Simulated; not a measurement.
# K on Ni(100): change of the work function

How does one ordered layer of K (hollow site) change the work function of Ni(100), and what dipole does each adsorbate carry?

Calculated with an electronic-structure code; plane-wave DFT, PBE, built-in PAW.

Report form: the programs' logs are mostly left out.

## (1) Set-up

The cell holds 4 atoms: 4 Ni. Cell: a = 2.489 Å, b = 2.489 Å, c = 23.280 Å, α = 90.0°, β = 90.0°, γ = 90.0°. Vacuum lies along c.

## (2) The clean slab

The bare slab comes first, as the zero from which every change is counted. The two lowest layers are held at bulk places and the upper ones relax. The dipole correction removes the false field that a one-sided slab makes across the periodic vacuum, so each face gets a flat vacuum level of its own.

input.yaml

```yaml
crystal:
  lattice:
    - [2.4890158698, 0.0, 0.0]
    - [0.0, 2.4890158698, 0.0]
    - [0.0, 0.0, 23.28]
  atoms:
    - { symbol: Ni, position: [0.5, 0.5, 0.3865979381], spin: 0.7 }
    - { symbol: Ni, position: [0.0, 0.0, 0.4621993127], spin: 0.7 }
    - { symbol: Ni, position: [0.5, 0.5, 0.5378006873], spin: 0.7 }
    - { symbol: Ni, position: [0.0, 0.0, 0.6134020619], spin: 0.7 }
magnetization:
  spin_polarized: true
kpoints:
  mp_grid: { grid: [12, 12, 1] }
hamiltonian:
  xc: pbe
scf:
  occupations: { method: fermi_dirac, width: 0.1 }
  convergence: { dr2_threshold: 1.0e-08 }
efield:
  axis: 3
  dipole_correction: true
  ramp_position: 0.97
  ramp_width: 0.06
relax:
  f_tol: 0.02
  max_steps: 60
  constraints: [{ sites: [0, 1] }]
output:
  write_potential: true
  write_density: true
  volumetric_format: npy
```

The run is started by

```
$ dft run input.yaml --threads 4 --pin off --max-ram 12288MiB --backend cpu --events-out ev --progress --plain --runs-dir out
```

It took 47 s on 4 threads of Arm Neoverse V1, shared host; peak memory 0.6 GiB.

The steps of the relaxation:

```
step  energy less that of the first step (eV)  largest force component (eV/Å)
   1                                   0.0000                          0.3940
   2                                  -0.0065                          0.2673
   3                                  -0.0113                          0.0164
```

Forces are held to the 8 operations that the run works with; a distortion that breaks them can't arise in this run.

The atoms that moved most (Å):

```
atom     dx     dy      dz  length
 Ni4  0.000  0.000  -0.044   0.044
 Ni3  0.000  0.000   0.022   0.022
```

Numbers from this step:

```yaml
energy_at_zero_smearing: -23357.1315 eV
total_moment: 2.748 μB
site_moments: 0.7629, 0.6930, 0.6964, 0.7580 μB
work_function_upper_face: 4.883 eV
dipole_along_the_normal: 5.64e-6 e·Å
```

Running mean over 1.76 Å of the planar mean; the ramp of the sawtooth is left out. Electron's electrostatic potential energy less the Fermi level against z:

z (Å), electron's electrostatic potential energy less the Fermi level (eV) and a bar from the least value:
```
        3        4.9 ##############################
        4        4.9 ##############################
        5        4.9 ##############################
        6        4.8 ##############################
        7        4.4 #############################
        8       -1.7 #################
        9       -9.9 ##
       10      -10.3 #
       11      -10.3 #
       12      -10.2 #
       13      -10.9 
       14      -10.5 #
       15       -4.6 ############
       16        4.0 ############################
       17        4.8 ##############################
       18        4.9 ##############################
       19        4.9 ##############################
       20        4.9 ##############################
```

Site moment by atom:

```
atom  site moment (μB)
 Ni1             0.763
 Ni2             0.693
 Ni3             0.696
 Ni4             0.758
```

The relaxation took 3 steps and lowered the energy by 0.011 eV; the largest force on the free atoms ends at 0.016 eV/Å.

The work function of the upper face is 4.88 eV.

## (3) The covered slab

System of this step: KNi16 (K/Ni(100)). The cell holds 17 atoms: 16 Ni and 1 K. Its edges and angles: a = 4.978 Å, b = 4.978 Å, c = 26.184 Å, α = 90.0°, β = 90.0°, γ = 90.0°. Vacuum lies along c.

The clean slab as it ended is repeated in the plane and the adsorbate is set on one face; the cell's size fixes the coverage, and the k-mesh shrinks with it to keep the sampling density about even. Adsorbate and upper layers relax, since the dipole depends on the height.

input.yaml

```yaml
crystal:
  lattice:
    - [4.9780317396, 0.0, 0.0]
    - [0.0, 4.9780317396, 0.0]
    - [0.0, 0.0, 26.183726464]
  atoms:
    - { symbol: Ni, position: [0.25, 0.25, 0.3437249473], spin: 0.76 }
    - { symbol: Ni, position: [0.0, 0.0, 0.4109422704], spin: 0.69 }
    - { symbol: Ni, position: [0.25, 0.25, 0.4790054992], spin: 0.7 }
    - { symbol: Ni, position: [0.0, 0.0, 0.5436820319], spin: 0.76 }
    - { symbol: Ni, position: [0.25, 0.75, 0.3437249473], spin: 0.76 }
    - { symbol: Ni, position: [0.0, 0.5, 0.4109422704], spin: 0.69 }
    - { symbol: Ni, position: [0.25, 0.75, 0.4790054992], spin: 0.7 }
    - { symbol: Ni, position: [0.0, 0.5, 0.5436820319], spin: 0.76 }
    - { symbol: Ni, position: [0.75, 0.25, 0.3437249473], spin: 0.76 }
    - { symbol: Ni, position: [0.5, 0.0, 0.4109422704], spin: 0.69 }
    - { symbol: Ni, position: [0.75, 0.25, 0.4790054992], spin: 0.7 }
    - { symbol: Ni, position: [0.5, 0.0, 0.5436820319], spin: 0.76 }
    - { symbol: Ni, position: [0.75, 0.75, 0.3437249473], spin: 0.76 }
    - { symbol: Ni, position: [0.5, 0.5, 0.4109422704], spin: 0.69 }
    - { symbol: Ni, position: [0.75, 0.75, 0.4790054992], spin: 0.7 }
    - { symbol: Ni, position: [0.5, 0.5, 0.5436820319], spin: 0.76 }
    - { symbol: K, position: [0.25, 0.25, 0.6562750527] }
magnetization:
  spin_polarized: true
kpoints:
  mp_grid: { grid: [6, 6, 1] }
hamiltonian:
  xc: pbe
scf:
  occupations: { method: fermi_dirac, width: 0.1 }
  convergence: { dr2_threshold: 1.0e-08 }
efield:
  axis: 3
  dipole_correction: true
  ramp_position: 0.97
  ramp_width: 0.06
relax:
  f_tol: 0.02
  max_steps: 60
  constraints: [{ sites: [0, 1, 4, 5, 8, 9, 12, 13] }]
output:
  bader: true
  dos: { projected: true, e_range: [-8, 4] }
  write_potential: true
  write_density: true
  volumetric_format: npy
  elf: true
```

Elapsed: 10 min, on 4 threads; peak memory 3.9 GiB.

The steps of the relaxation:

```
step  energy less that of the first step (eV)  largest force component (eV/Å)
   1                                   0.0000                          0.3728
   2                                  -0.0230                          0.2972
   3                                  -0.0535                          0.0350
   4                                  -0.0540                          0.0110
```

Forces are held to the 8 operations that the run works with; a distortion that breaks them can't arise in this run.

The atoms that moved most (Å):

```
atom      dx      dy      dz  length
 K17   0.000   0.000  -0.241   0.241
Ni16   0.005   0.005   0.011   0.013
Ni12   0.005  -0.005   0.011   0.013
 Ni8  -0.005   0.005   0.011   0.013
 Ni4  -0.005  -0.005   0.011   0.013
Ni15   0.000   0.000  -0.009   0.009
 Ni3   0.000   0.000   0.007   0.007
```

This step gave:

* energy at zero smearing: -94967.3392 eV
* total moment: 10.63 μB
* work function, upper face: 1.840 eV
* work function, lower face: 4.900 eV
* dipole along the normal: 0.4190 e·Å
* step between the vacuum levels: -3.060 eV

Running mean over 1.76 Å of the planar mean; the ramp of the sawtooth is left out. Table of electron's electrostatic potential energy less the Fermi level by z:

```
z (Å)  electron's electrostatic potential energy less the Fermi level (eV)
    4                                                                 4.90
    5                                                                 4.90
    6                                                                 4.86
    7                                                                 4.40
    8                                                                -1.70
    9                                                                -9.87
   10                                                                -10.3
   11                                                                -10.3
   12                                                                -10.2
   13                                                                -10.8
   14                                                                -10.4
   15                                                                -5.01
   16                                                                0.921
   17                                                                -1.32
   18                                                              -0.0261
   19                                                                 1.37
   20                                                                 1.69
   21                                                                 1.80
   22                                                                 1.83
   23                                                                 1.84
```

The density of states has structure finer than the step of the table below, so its rows give means over 0.25 eV, whole bins alone (the curve runs from -8 to 1.98 eV). Peaks (eV: height): total -2.770: 50.4, -2.200: 63.1, -1.650: 69.1, -1.530: 60.6, -1.200: 63.7, -0.930: 78.7, -0.600: 73.1; up -2.200: 48.4, -1.710: 33.4, -1.650: 45.9, -1.350: 29.1, -1.200: 32.9, -0.840: 41.9, -0.600: 50.7; down -2.770: 34.0, -1.530: 35.2, -1.200: 30.8, -0.930: 55.3, -0.660: 35.3, -0.450: 32.4, -0.150: 35.8.

Table of density of states by energy, zero at the Fermi level; means over each step; values in states/eV a cell:

```
energy (eV)  total     up   down
      -7.75   1.09  0.550  0.541
      -7.50   1.03  0.516  0.511
      -7.25   1.09  0.547  0.541
      -7.00   1.16  0.584  0.576
      -6.75   1.69  0.831  0.856
      -6.50   2.46   1.25   1.21
      -6.25   2.80   1.41   1.39
      -6.00   1.89  0.981  0.905
      -5.75   2.65   1.40   1.25
      -5.50   3.04   1.63   1.41
      -5.25   3.70   1.96   1.75
      -5.00   4.03   2.40   1.63
      -4.75   5.82   3.22   2.61
      -4.50   8.35   5.73   2.62
      -4.25   13.0   8.00   4.97
      -4.00   17.4   11.4   6.03
      -3.75   23.7   16.5   7.15
      -3.50   21.0   13.2   7.87
      -3.25   29.2   13.0   16.2
      -3.00   26.4   14.7   11.6
      -2.75   25.1   14.7   10.4
      -2.50   31.3   17.2   14.1
      -2.25   44.6   31.1   13.5
      -2.00   33.6   18.4   15.2
      -1.75   43.3   23.9   19.4
      -1.50   46.2   22.5   23.8
      -1.25   46.9   27.1   19.7
      -1.00   54.4   27.3   27.0
      -0.75   54.9   32.2   22.7
      -0.50   43.4   18.7   24.7
      -0.25   29.4   4.83   24.6
       0.00   29.0   3.67   25.4
       0.25   25.7   2.82   22.9
       0.50   10.7   2.86   7.87
       0.75   7.83   3.27   4.56
       1.00   7.36   4.08   3.29
       1.25   7.58   3.62   3.96
       1.50   7.02   3.24   3.79
       1.75   6.92   2.75   4.17
```

Projected DOS per atom over height of the atomic layer and energy from the Fermi level. Layers: Ni4 Ni4 Ni4 Ni4 K from below.

Ten even steps from '0' (0.00 states/eV) to '9' (4.08 states/eV), each cell a mean:
```
00000
00001
00001
22221
53340
75570
96680
76680
64470
56650
34430
24530
24420
12310
01100
00000
00000
00000
00000
00000
00000
00000
```
Columns: height of the atomic layer (Å) from 9 to 16.9 (not evenly spaced); rows upwards: energy from the Fermi level (eV) from -7.96 to 1.95.

Projected DOS per atom, spin up over height of the atomic layer and energy from the Fermi level. Layers: Ni4 Ni4 Ni4 Ni4 K from below.

Ten even steps from '0' (0.00 states/eV) to '9' (2.30 states/eV), each cell a mean:
```
00000
00000
00001
00001
00010
45550
97690
75570
73370
66660
44430
23330
25520
13310
01100
00000
00000
00000
00000
00000
00000
00000
```
Columns: height of the atomic layer (Å) from 9 to 16.9 (not evenly spaced); rows upwards: energy from the Fermi level (eV) from -7.96 to 1.95.

Projected DOS per atom, spin down over height of the atomic layer and energy from the Fermi level. Layers: Ni4 Ni4 Ni4 Ni4 K from below.

Values in states/eV, 22 rows by 5 columns, each cell a mean:
```
0.14 0.17 0.16 0.13 0.20
0.15 0.14 0.17 0.15 0.27
0.19 0.17 0.18 0.19 0.32
0.85 0.87 0.86 0.82 0.31
2.03 1.41 1.32 1.68 0.17
1.76 1.26 1.21 1.81 0.14
1.78 1.14 1.06 1.53 0.16
1.44 1.18 1.28 1.62 0.12
0.87 1.07 1.07 1.07 0.10
0.88 0.99 0.88 0.84 0.00
0.49 0.65 0.68 0.52 0.00
0.53 1.13 1.20 0.58 0.00
0.27 0.55 0.58 0.36 0.01
0.20 0.38 0.45 0.23 0.02
0.12 0.18 0.20 0.14 0.01
0.08 0.13 0.13 0.08 0.00
0.06 0.12 0.12 0.07 0.00
0.05 0.08 0.08 0.06 0.00
0.07 0.09 0.08 0.07 0.01
0.02 0.06 0.06 0.03 0.00
0.01 0.05 0.05 0.02 0.00
0.01 0.05 0.05 0.02 0.00
```
Columns: height of the atomic layer (Å) from 9 to 16.9 (not evenly spaced); rows upwards: energy from the Fermi level (eV) from -7.96 to 1.95.

Site moment by atom:

```
atom  site moment (μB)
 Ni1             0.764
 Ni2             0.693
 Ni3             0.688
 Ni4             0.685
 Ni5             0.766
 Ni6             0.693
 Ni7             0.679
 Ni8             0.685
 Ni9             0.766
Ni10             0.693
Ni11             0.679
Ni12             0.685
Ni13             0.764
Ni14             0.693
Ni15             0.679
Ni16             0.685
 K17            -0.010
```

Spin density in the ca plane at fractional y = 0.250, with atoms of Ni and K within 0.2 Å of it.

Values in e/Å³, 7 rows by 16 columns, each cell a mean:
```
0.0 0.1 0.0 0.0 0.0 0.1 0.0 0.0 0.0 0.0 0.0 0.0 0.0 0.0 0.0 0.0
0.0 1.1 0.1 0.0 0.2 0.9 0.0 0.0 0.0 0.0 0.0 0.0 0.0 0.0 0.0 0.0
0.0 0.2 0.0 0.0 0.1 0.2 0.0 0.0 0.0 0.0 0.0 0.0 0.0 0.0 0.0 0.0
0.0 0.0 0.0 0.0 0.0 0.0 0.0 0.0 0.0 0.0 0.0 0.0 0.0 0.0 0.0 0.0
0.0 0.5 0.1 0.0 0.1 0.4 0.0 0.0 0.0 0.0 0.0 0.0 0.0 0.0 0.0 0.0
0.0 0.8 0.1 0.0 0.2 0.7 0.0 0.0 0.0 0.0 0.0 0.0 0.0 0.0 0.0 0.0
0.0 0.0 0.0 0.0 0.0 0.0 0.0 0.0 0.0 0.0 0.0 0.0 0.0 0.0 0.0 0.0
```
Columns run along c (16.0 Å, from fractional 0.29 to 0.90 of the cell), rows up along a (5.0 Å). Atoms in or near the plane, at fractional coordinates: Ni at (0.34, 0.25), Ni at (0.48, 0.25), Ni at (0.34, 0.75), Ni at (0.48, 0.75), K at (0.65, 0.25).

Valence density in the ca plane at fractional y = 0.250, with atoms of Ni and K within 0.2 Å of it. It is the smooth field of the valence electrons, not physical close to the nuclei.

Ten steps, logarithmic in the rise over the least value, from '0' (0 e/Å³) to '9' (42 e/Å³), each cell a mean:
```
00011111111111111111000000000000000000000000
00145421000124531100000000000000000000000000
00379831000148962100000000000000000000000000
00279831000148962100000000000000000000000000
00145421000125531100000000000000000000000000
00011111111111111111000000000000000000000000
00011111111111111111000000000000000000000000
00123211111113321110000012321000000000000000
00258631000137752100000134442000000000000000
00379841000148972100000135542000000000000000
00257631000136752100000134442000000000000000
00123211111112321110000012321000000000000000
00011111111111111111000000000000000000000000
```
Columns run along c (16.0 Å, from fractional 0.29 to 0.90 of the cell), rows up along a (5.0 Å). Atoms in or near the plane, at fractional coordinates: Ni at (0.34, 0.25), Ni at (0.48, 0.25), Ni at (0.34, 0.75), Ni at (0.48, 0.75), K at (0.65, 0.25).

Electrostatic potential energy in the ca plane at fractional y = 0.250, with atoms of Ni and K within 0.2 Å of it. With pseudopotentials it is smooth inside the atoms' cores, unlike the true potential.

Ten even steps from '0' (-57 eV) to '9' (7 eV), each cell a mean:
```
99988899999998889999999999999999999999999999
99842379999973258999999999999999999999999999
99610059999840016999999999999999999999999999
99610059999840016999999999999999999999999999
99842379999973258999999999999999999999999999
99988899999998889999999999999999999999999999
99998999999999999999999998889999999999999999
99875689999986579999999986578999999999999999
99720169999951027999999852247899999999999999
99500048999830016999999841126899999999999999
99720169999951027999999852247899999999999999
99875689999986579999999986578999999999999999
99999999999999999999999998889999999999999999
```
Columns run along c (16.0 Å, from fractional 0.29 to 0.90 of the cell; values clipped at the 3rd and 97th percentile), rows up along a (5.0 Å). Atoms in or near the plane, at fractional coordinates: Ni at (0.34, 0.25), Ni at (0.48, 0.25), Ni at (0.34, 0.75), Ni at (0.48, 0.75), K at (0.65, 0.25).

The relaxation took 4 steps and lowered the energy by 0.054 eV; the largest force on the free atoms ends at 0.011 eV/Å.

By hand: a sheet of dipoles makes a step −p/(ε₀A) in the electron's potential. With e/ε₀ = 180.95 V·Å, p = 0.4190 e·Å and A = 24.78 Å², that is −180.95 × (0.4190) / 24.78 = -3.060 eV, and the two vacuum levels of the run differ by -3.060 eV.

The covered face has 1.84 eV, -3.04 eV against the clean one; the bare back face has moved by +0.02 eV, a measure of how thin the slab is.

## (4) Work function against coverage

This step: plane-wave DFT, PBE, built-in PAW; work function against coverage.

The runs are now put side by side.

This step gave:

```
work function of the clean face     : 4.883 eV
largest change of the work function : -3.043 eV
```

The work function of the covered face by coverage:

```
coverage (adsorbates/nm²)  work function of the covered face (eV)
                     0.00                                    4.88
                     4.04                                    1.84
```

The dipole per adsorbate comes from the change of the cell's dipole. Coverage, by row:

```
coverage (1/nm²)  coverage (ML)  work function (eV)  change (eV)  dipole per adsorbate, positive end outwards (debye)  mean height of the added atoms over the highest substrate atom (Å)
           4.035           0.25                1.84       -3.043                                                2.013                                                               2.696
```

## (5) The slab at 0.25 ML, atoms frozen

This step: plane-wave DFT, PBE, built-in PAW.

To see where the charge goes, the covered slab, the bare substrate and the adsorbate layer are each run at the same frozen positions and on the same grid.

input.yaml

```yaml
crystal:
  lattice:
    - [4.9780317396, 0.0, 0.0]
    - [0.0, 4.9780317396, 0.0]
    - [0.0, 0.0, 26.183726464]
  atoms:
    - { symbol: Ni, position: [0.25, 0.25, 0.3437249473], spin: 0.7 }
    - { symbol: Ni, position: [0.0, 0.0, 0.4109422704], spin: 0.7 }
    - { symbol: Ni, position: [0.25, 0.25, 0.4792766919], spin: 0.7 }
    - { symbol: Ni, position: [-0.0011038474, -0.0011038474, 0.5441004409], spin: 0.7 }
    - { symbol: Ni, position: [0.25, 0.75, 0.3437249473], spin: 0.7 }
    - { symbol: Ni, position: [0.0, 0.5, 0.4109422704], spin: 0.7 }
    - { symbol: Ni, position: [0.25, 0.75, 0.4790590255], spin: 0.7 }
    - { symbol: Ni, position: [-0.0011038474, 0.5011038474, 0.5441004409], spin: 0.7 }
    - { symbol: Ni, position: [0.75, 0.25, 0.3437249473], spin: 0.7 }
    - { symbol: Ni, position: [0.5, 0.0, 0.4109422704], spin: 0.7 }
    - { symbol: Ni, position: [0.75, 0.25, 0.4790590255], spin: 0.7 }
    - { symbol: Ni, position: [0.5011038474, -0.0011038474, 0.5441004409], spin: 0.7 }
    - { symbol: Ni, position: [0.75, 0.75, 0.3437249473], spin: 0.7 }
    - { symbol: Ni, position: [0.5, 0.5, 0.4109422704], spin: 0.7 }
    - { symbol: Ni, position: [0.75, 0.75, 0.4786734365], spin: 0.7 }
    - { symbol: Ni, position: [0.5011038474, 0.5011038474, 0.5441004409], spin: 0.7 }
    - { symbol: K, position: [0.25, 0.25, 0.6470750913] }
magnetization:
  spin_polarized: true
kpoints:
  mp_grid: { grid: [6, 6, 1] }
hamiltonian:
  xc: pbe
scf:
  occupations: { method: fermi_dirac, width: 0.1 }
  convergence: { dr2_threshold: 1.0e-08 }
efield:
  axis: 3
  dipole_correction: true
  ramp_position: 0.97
  ramp_width: 0.06
output:
  write_potential: true
  write_density: true
  volumetric_format: npy
```

Elapsed: 3.4 min, on 4 threads; peak memory 3.8 GiB.

This step gave:

- energy at zero smearing: -94967.3394 eV
- work function, upper face: 1.842 eV
- dipole along the normal: 0.4188 e·Å
- step between the vacuum levels: -3.058 eV

The work function of the upper face is 1.84 eV.

[end of part 1 of 2]

[Logs are printed without paths, hosts, clocks, repeated set-up lines and the standing remarks that a program may print on its own settings, such as how far it seeks lower states.]

[Hosts, paths, dates, database ids (printed as entryN), source tags and the programs' standing remarks are cut or masked in the printed files.]

[Maps of the electrostatic potential energy from the program leave out the sawtooth potential of an applied field or a dipole correction, so their vacuum need not be flat; planar profiles and work functions include it.]
